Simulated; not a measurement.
# Simulated STM of 1T-NbSTe, 2 layers, AA, part 4 of 4

Aim: Tersoff-Hamann images and vacuum spectra of 1T-NbSTe, 2 layers, AA.

Plane-wave DFT, PBE-D4, built-in PAW (the session's first sound run).

So far, work function, upper face (eV): step 3 (images and spectra, PBE D4) 5.23; step 4 (another functional: hamiltonian.xc = "r2scan") 5.33; step 5 (another functional: hamiltonian.xc = "rpbe") 5.14.

**7. A changed input**

Level of this step: plane-wave DFT, PBE-D4, built-in PAW; Tersoff-Hamann images.

An input spoilt on purpose, to show how the run answers: it repeats the earlier run that gave the images with efield.ramp_position from 0.97 to 0.475, and scf.max_iter set to 60; its output block differs too.

The input, input.yaml:

```yaml
crystal:
  lattice:
    - [3.4894424471, 0.0, 0.0]
    - [-1.7447212235, 3.0219458042, 0.0]
    - [0.0, 0.0, 26.6669422928]
  atoms:
    - { symbol: Te, position: [0.6666666667, 0.3333333333, 0.3187467054] }
    - { symbol: Nb, position: [0.0, 0.0, 0.3923230922] }
    - { symbol: S, position: [0.3333333333, 0.6666666667, 0.4457440253] }
    - { symbol: Te, position: [0.6666666667, 0.3333333333, 0.5544151312] }
    - { symbol: Nb, position: [0.0, 0.0, 0.6278675721] }
    - { symbol: S, position: [0.3333333333, 0.6666666667, 0.6812532946] }
kpoints:
  mp_grid: { grid: [18, 18, 1] }
hamiltonian:
  xc: pbe
  dispersion: d4
scf:
  occupations: { method: fermi_dirac, width: 0.05 }
  convergence: { dr2_threshold: 1.0e-09 }
  n_extra_bands: 13
  max_iter: 60
efield:
  axis: 3
  dipole_correction: true
  ramp_position: 0.475
  ramp_width: 0.06
output:
  band_densities: [{ e_range: [-2.0, 0] }, { e_range: [0, 2.0] }]
  write_potential: true
  write_density: true
  volumetric_format: npy
```

Command:

```sh
dft run input.yaml --threads 4 --pin off --max-ram 6144MiB --backend cpu --events-out ev --progress --plain --runs-dir out
```

Numbers of over 12 decimals in the logs are rounded to 6 here.

Output:

```text
[...]
Crystal: 6 atoms, lattice volume = 281.200 Å³
Basis set: ecut = 420 eV, 5459 PW (Γ)
Bands: 48, of which v1, the nominal top of the filled ones, is band 35 counted from 1 (34 counted from 0)
Symmetry: 6 space group operations
[...]
k-points: 37 of 324 (time reversal used)
[...]
SCF iter   1: F=—  HF=-28662.546126 eV  |F-HF|=—  |Δ(HF+E_count)|=         —  Δρ=7.30e-1  dr2=3.47e4  ethr=1.77e-3  p=-10.833 e·Å  D=-6.97e0 V/Å  ΔV_dip=185.90 eV  dr2_dipole=1.70e5  V_vac-E_F(+/−)=129.81/-32.86 eV  ⟨swp⟩=41.2  Hψ=38653  notcnv=0  defer=238
[...]
SCF iter   4: F=—  HF=-75903.157830 eV  |F-HF|=—  |Δ(HF+E_count)|=    5.06e4  Δρ=8.74e-1  dr2=4.86e4  ethr=1.77e-3  p=85.669 e·Å  D=5.51e1 V/Å  ΔV_dip=-1470.08 eV  dr2_dipole=2.03e5  V_vac-E_F(+/−)=-18.00/1457.56 eV  ⟨swp⟩=46.0  Hψ=56824  notcnv=107  defer=425
WARN: SCF iteration 4: the Harris–Foulkes energy stands at -7.5903e4 eV, against -28662.5461 eV at iteration 1 (that of least residual so far), and has stood under the runaway watch's bar for 3 iterations running; the SCF is not ended for it (`scf.max_iter` in the input reference has the rule and what to try)
SCF iter   5: F=—  HF=-38264.733121 eV  |F-HF|=—  |Δ(HF+E_count)|=    3.76e4  Δρ=6.88e-1  dr2=4.21e4  ethr=1.77e-3  p=25.793 e·Å  D=1.66e1 V/Å  ΔV_dip=-442.61 eV  dr2_dipole=1.65e5  V_vac-E_F(+/−)=-13.25/441.30 eV  ⟨swp⟩=33.8  Hψ=33848  notcnv=3  defer=388
[...]
SCF iter  44: F=-24871.639192 eV  HF=-24871.639192 eV  |F-HF|=3.57e-10  |Δ(HF+E_count)|=   4.24e-9  Δρ=2.56e-7  dr2=1.99e-10  ethr=1.43e-12  p=-0.953 e·Å  D=-6.13e-1 V/Å  ΔV_dip=16.35 eV  dr2_dipole=4.86e-12  V_vac-E_F(+/−)=-4.67/-2.76 eV  ⟨swp⟩=19.4  Hψ=11926  notcnv=0
WARN: efield: at this solve's end the planar-averaged density reaches 1.46e0 e/Å³ inside the ramp window [0.4375, 0.5725] (bound 1e-5 e/Å³); the window's nearer edge stands 0.00 Å from this solve's nearest atom along the axis. Its work functions, free energy, forces, stress, dipole, levels and responses can be off, and this figure does not tell by how much. The cell may have no vacuum along `efield.axis`. A short vacuum, a low `basis.ecutwfc` or `basis.ecutrho_ratio` and negative occupations (`scf.occupations.method`) can put density there. See the manual's quickstart, § The vacuum guard
SCF 1 converged in 44 iterations: F = -24871.639192 eV  dr2 = 1.99e-10
[...]
SCF converged after 44 iterations
Free energy (F): -24871.639192 eV
[...]
Internal energy: -24871.603787 eV  (E = F + TS)
E sigma→0 (E₀):  -24871.621490 eV
Entropy (-TS):   -0.035405 eV (-5.901 meV/atom)
Fermi energy:    2.993805 eV
Dipole field:    D = -0.613016 V/Å  (p = -0.952635 e·Å, saw-weighted, corrected)
Work function:   Φ+ = -4.6732 eV (in doubt: plateau slope 1.8e1 eV/Å)   Φ− = -2.7639 eV (in doubt: plateau slope 1.2e1 eV/Å)
[...]
Vacuum region:   at the solve's end the planar-averaged density reaches 1.46e0 e/Å³ inside the ramp window [0.4375, 0.5725] (bound 1e-5 e/Å³)
[...]
--- Band table (eV; the first three rows and the last of 37) ---
  k-point 0: bands = [... 31 lower, 2.9225, 3.0278, 3.0278, 3.2384, 3.2945, 3.2945, 3.9379, 3.9379, ... 9 higher]
  k-point 1: bands = [... 31 lower, 2.6671, 2.8017, 2.8897, 3.1068, 3.4545, 3.5354, 3.7416, 4.0680, ... 9 higher]
  k-point 2: bands = [... 31 lower, 2.1602, 2.3110, 2.6249, 3.0291, 3.3469, 3.8206, 3.8423, 4.3043, ... 9 higher]
  k-point 36: bands = [... 31 lower, 0.0921, 0.1556, 0.2695, 3.4511, 3.9715, 3.9965, 4.1048, 4.2170, ... 9 higher]
--- Band densities, each state counted as filled ---
  window                                       electrons  max residual (eV)  cut levels
  e_range: [-2, 0]                              5.530864             4.5e-6           0
  e_range: [0, 2]                               9.956790             3.5e-4           0
```

Wall time 3.1 min (4 threads of Arm Neoverse V2, shared host); peak memory 0.96 GiB; 12 min of CPU time.

```
                      quantity  this run  earlier run  difference
work function, upper face (eV)    -4.673        5.227        -9.9
work function, lower face (eV)    -2.764        4.357        -7.1
 dipole along the normal (e·Å)   -0.9526     -0.05070       -0.90
```

What moves beyond 0.01 in its unit (for the dipole 0.5 % and 5e-5 e·Å): dipole along the normal (-0.902 e·Å), work function, upper face (-9.9 eV) and work function, lower face (-7.12 eV).

With the ramp this near the atoms the program warns of density in it; these numbers are not the system's.

**8. Summary of results**

```yaml
work_function: 5.23 eV
filled_states_sample_bias_minus_0p8_v_setpoint_the_mean_density_at_2p5_a: corrugation 0.95 Å, highest over S
filled_states_sample_bias_minus_0p8_v_setpoint_the_mean_density_at_4_a: corrugation 0.32 Å, highest over S
filled_states_sample_bias_minus_2_v_setpoint_the_mean_density_at_2p5_a: corrugation 0.83 Å, highest over S
filled_states_sample_bias_minus_2_v_setpoint_the_mean_density_at_4_a: corrugation 0.29 Å, highest over S
filled_states_sample_bias_minus_3_v_setpoint_the_mean_density_at_2p5_a: corrugation 0.80 Å, highest over S
filled_states_sample_bias_minus_3_v_setpoint_the_mean_density_at_4_a: corrugation 0.31 Å, highest over S
empty_states_sample_bias_plus_0p8_v_setpoint_the_mean_density_at_2p5_a: corrugation 0.74 Å, highest over S
empty_states_sample_bias_plus_0p8_v_setpoint_the_mean_density_at_4_a: corrugation 0.15 Å, highest over S
empty_states_sample_bias_plus_2_v_setpoint_the_mean_density_at_2p5_a: corrugation 0.59 Å, highest over S
empty_states_sample_bias_plus_2_v_setpoint_the_mean_density_at_4_a: corrugation 0.12 Å, highest over S
empty_states_sample_bias_plus_3_v_setpoint_the_mean_density_at_2p5_a: corrugation 0.43 Å, highest over S
empty_states_sample_bias_plus_3_v_setpoint_the_mean_density_at_4_a: corrugation 0.068 Å, highest over S
```

What this shows: The bright spots lie over S in the filled states and over S in the empty states, with corrugations from 0.068 to 0.95 Å. Between 3 and 5 Å the density falls as exp(−2κz) with κ from 0.99 to 1.41 Å⁻¹, so the current drops by a factor of 7.2 to 17 per ångström. The Tersoff-Hamann model takes an s-wave tip and leaves out forces between tip and sample. Images nearer than 3 Å are at the edge of what it can describe. The first relaxation ran with spin and lost its moment, and the later runs have none; other magnetic states were not tried. Spin-orbit coupling is left out, which matters for the bands of elements this heavy.

[Logs are printed without paths, hosts, clocks, repeated set-up lines and the standing remarks that a program may print on its own settings, such as how far it seeks lower states.]

[Hosts, paths, dates, database ids (printed as entryN), source tags and the programs' standing remarks are cut or masked in the printed files.]
